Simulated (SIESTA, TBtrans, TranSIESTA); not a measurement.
# Green-function transport: 7 atomic layers of ZnSe(001), Se-terminated, between Pd(100) leads (relaxed at zero bias, lead layers held), part 4 of 4

A study of how the conductance of 7 atomic layers of ZnSe(001), Se-terminated, between Pd(100) leads (relaxed at zero bias, lead layers held) changes with the level of theory. The current runs along the third cell vector; the first and last atoms are layers of the leads.

SIESTA 5.4.2, TranSIESTA 5.4.2 and TBtrans 5.4.2; PBE, numerical atomic orbitals (DZP), PseudoDojo norm-conserving files converted to PSML; other levels are named step by step (the session's first sound run).

So far, conductance (G₀): step 5 (transmission at zero bias) 0.0647; step 7 (case periodic cell) 0.0644; step 9 (case basis SZP, periodic cell) 0.0419; step 11 (LDA PseudoDojo norm-conserving, case functional LDA, periodic …) 0.0774.

In doubt: a PseudoDojo file used here is known to give poor structures and forces (step 13), which bears on pressures, cells, forces and phonons.

## Step 13: Transmission at zero bias

This step: PBE, numerical atomic orbitals (DZP), PseudoDojo norm-conserving files converted to PSML; Hamiltonian of the periodic cell between leads' self-energies (TBtrans 5.4.2).

TBT.fdf reads:

```
TS.Voltage 0 eV
TBT.HS DEV.TSHS
%block TBT.k
  28 0 0 0.0
  0 28 0 0.0
  0 0 1 0.0
%endblock TBT.k
%block TBT.Contour.line
  from -0.62 eV to 0.62 eV
  delta 0.04 eV
  method mid-rule
%endblock TBT.Contour.line
TBT.T.Bulk true
TBT.DOS.Gf true
TBT.T.Eig 0
TBT.Elecs.Eta 0.0001 eV
%include DEV.fdf
```

On the command line:

```
$ OMP_NUM_THREADS=1 mpirun -n 4 tbtrans TBT.fdf > dense.tbt0.out
```

The log of the run:

```text
[set-up: chosen lines alone; mixer, timer, moment and ruler lines and repeats of a warning are left out throughout]
                           *  WELCOME TO TBtrans  *
reinit: Reading from file TBT.fdf
reinit: System Label: DEV
tbt: Number of transport k-points = 394
tbt: Electronic temperature (reference)             =  300.0000 K
tbt: No applied bias
tbt:           >> Electrodes <<
tbt: >> Left
tbt:   Chemical shift                               =    0.000000 eV
tbt:   Electronic temperature                       =  300.000000 K
[...]
tbt:   Electronic temperature                       =  300.000000 K
tbt:   Electrode self-energy imaginary Eta          =  0.1000E-03 eV
ts:              >> TBtrans contour <<
 Left principal cell is perfect!
 Right principal cell is perfect!
Region (17): [A]-device
  [ 9 -- 25 ]
  [ 1 -- 8 ]
  [ 9 -- 14 ]
  [ 26 -- 33 ]
  [ 19 -- 25 ]
Region (3): [TRI] device region
tbt: [memory] sum of electrode and sparse: 13.676 MB
tbt: Estimated file size of DEV.TBT.nc: 29.186 MB
[...]
Currents (ensure entire Fermi function window):
Left -> Right, V [V] / I [A]:  0.00000     V /  0.00000     A
Left -> Right, V [V] / P [W]:  0.00000     V /  0.00000     W
```

It took 21 min on 4 MPI ranks of Arm Neoverse V1, shared host; peak memory 0.24 GiB.

One spin. The transmission by energy, zero at the Fermi level:

energy (eV), transmission and a bar from the least value:
```
   -0.600     0.0379 #########
   -0.560     0.0394 ##########
   -0.520     0.0413 ##########
   -0.480     0.0433 ###########
   -0.440     0.0455 ############
   -0.400     0.0506 ###############
   -0.360     0.0550 #################
   -0.320     0.0596 ###################
   -0.280     0.0677 #######################
   -0.240     0.0796 #############################
   -0.200     0.0756 ###########################
   -0.160     0.0823 ##############################
   -0.120     0.0801 #############################
   -0.080     0.0806 #############################
   -0.040     0.0727 #########################
    0.000     0.0706 ########################
    0.040     0.0651 ######################
    0.080     0.0591 ###################
    0.120     0.0564 ##################
    0.160     0.0525 ################
    0.200     0.0422 ###########
    0.240     0.0317 ######
    0.280     0.0294 #####
    0.320     0.0309 #####
    0.360     0.0262 ###
    0.400     0.0222 #
    0.440     0.0251 ###
    0.480     0.0195 
    0.520     0.0205 
    0.560     0.0196 
    0.600     0.0198
```

The conductance is 0.0696 G0, 7.6 % over that of the case PBE, DZP. Per area that is a resistance of 0.0288 Ω µm².

## Step 14: The ladder of levels

This step: transmission of one junction over levels of basis, functional and code, with cost (SIESTA post-processed).

The levels are set side by side. They share one geometry, unless a row names other leads, so they differ by the settings that each row names.

Times from shared hosts. Ladder, by row:

| level | program | T at E_F, sum over listed spins | conductance (G0) | r.m.s. of T(E) from the first row | core-minutes, all zero-bias steps |
| --- | --- | --- | --- | --- | --- |
| PBE, DZP | TBtrans | 0.05686 | 0.06465 | 0 | 121.5 |
| periodic cell | TBtrans | 0.05674 | 0.06441 | 0.001301 | 78.4 |
| basis SZP, periodic cell | TBtrans | 0.04208 | 0.04194 | 0.02383 | 33.43 |
| functional LDA, periodic cell | TBtrans | 0.07017 | 0.07743 | 0.01113 | 86.7 |
| periodic cell, transverse k mesh 28×28 | TBtrans | 0.07058 | 0.06956 | 0.005544 | 144.5 |

1e-10 stands for smaller values and for energies where a level's lead has no channel. Transmission against energy, zero at the Fermi level:

| energy (eV) | PBE, DZP | periodic cell | basis SZP, periodic cell | functional LDA, periodic cell | periodic cell, transverse k mesh … |
| --- | --- | --- | --- | --- | --- |
| -0.600 | 0.0397 | 0.0394 | 0.0225 | 0.0466 | 0.0379 |
| -0.520 | 0.0420 | 0.0416 | 0.0266 | 0.0471 | 0.0413 |
| -0.440 | 0.0443 | 0.0438 | 0.0241 | 0.0533 | 0.0455 |
| -0.360 | 0.0573 | 0.0563 | 0.0275 | 0.0697 | 0.0550 |
| -0.240 | 0.0750 | 0.0727 | 0.0327 | 0.0953 | 0.0796 |
| -0.160 | 0.0769 | 0.0754 | 0.0385 | 0.0915 | 0.0823 |
| -0.080 | 0.0905 | 0.0895 | 0.0422 | 0.109 | 0.0806 |
| 0.000 | 0.0569 | 0.0567 | 0.0421 | 0.0702 | 0.0706 |
| 0.040 | 0.0642 | 0.0639 | 0.0381 | 0.0781 | 0.0651 |
| 0.080 | 0.0628 | 0.0631 | 0.0264 | 0.0758 | 0.0591 |
| 0.160 | 0.0624 | 0.0641 | 0.0276 | 0.0752 | 0.0525 |
| 0.240 | 0.0464 | 0.0471 | 0.0395 | 0.0544 | 0.0317 |
| 0.320 | 0.0348 | 0.0311 | 0.0315 | 0.0240 | 0.0309 |
| 0.360 | 0.0221 | 0.0232 | 0.0157 | 0.0312 | 0.0262 |
| 0.440 | 0.0298 | 0.0322 | 0.0211 | 0.0407 | 0.0251 |
| 0.520 | 0.0195 | 0.0196 | 0.00962 | 0.0260 | 0.0205 |
| 0.600 | 0.0197 | 0.0197 | 0.00901 | 0.0268 | 0.0198 |

## Step 15: Outcome

| Item | Value |
| --- | --- |
| conductance, PBE, DZP | 0.0647 G₀ |
| conductance, periodic cell | 0.0644 G₀ |
| conductance, basis SZP, periodic cell | 0.0419 G₀ |
| conductance, functional LDA, periodic cell | 0.0774 G₀ |
| conductance, periodic cell, transverse k mesh 28×28 | 0.0696 G₀ |
| largest force component left on a free atom in the relaxation shown, at its settings | 0.0647 eV/Å |

The conductance is 0.0647 G0 by PBE, DZP and spans 0.0419 (basis SZP, periodic cell) to 0.0774 G0 (functional LDA, periodic cell) over the 5 levels of the ladder counted here; side tests aren't counted. So the choice matters moderately. In the case PBE, DZP the junction passes 2.0 % of what the lead's channels allow. Among rungs that give a conductance the cost spans 33 to 144 core-minutes on shared hosts, where costs within about 30 % count as alike and the number of cycles enters too; among the ladder's rungs the cheapest within 10 % of the conductance by PBE, DZP is periodic cell, a match at the Fermi level that need not hold over the whole curve. In the case basis SZP, periodic cell T(E) doesn't run one way near the Fermi level; it lies from 0.026 to 0.050 within 0.08 eV. T(E) is not on one transverse mesh throughout (14×14 and 28×28), so differences between cases hold the meshes' errors too. TranSIESTA warns that the electrodes have fewer than the 20 k-points along the current that it recommends. The first level has open boundaries; rungs on a periodic cell are best compared with each other, since against an open run the change of boundary enters too. The barrier is strained to the lead's lattice, with one termination and registry; semilocal functionals give it too small a gap. Of the session's 17 records, 4 are not shown: repeated electrode runs and relaxations, cycles of the same form as earlier ones, some side tests of settings, or summaries that rest on unsound runs.

[Logs are printed without paths, hosts, clocks, repeated set-up lines and the standing remarks that a program may print on its own settings, such as how far it seeks lower states.]

[Hosts, paths, dates, database ids (printed as entryN), source tags and the programs' standing remarks are cut or masked in the printed files.]

[The hand estimate by Mott's formula is printed only where it lies within 25 % of the full integral.]
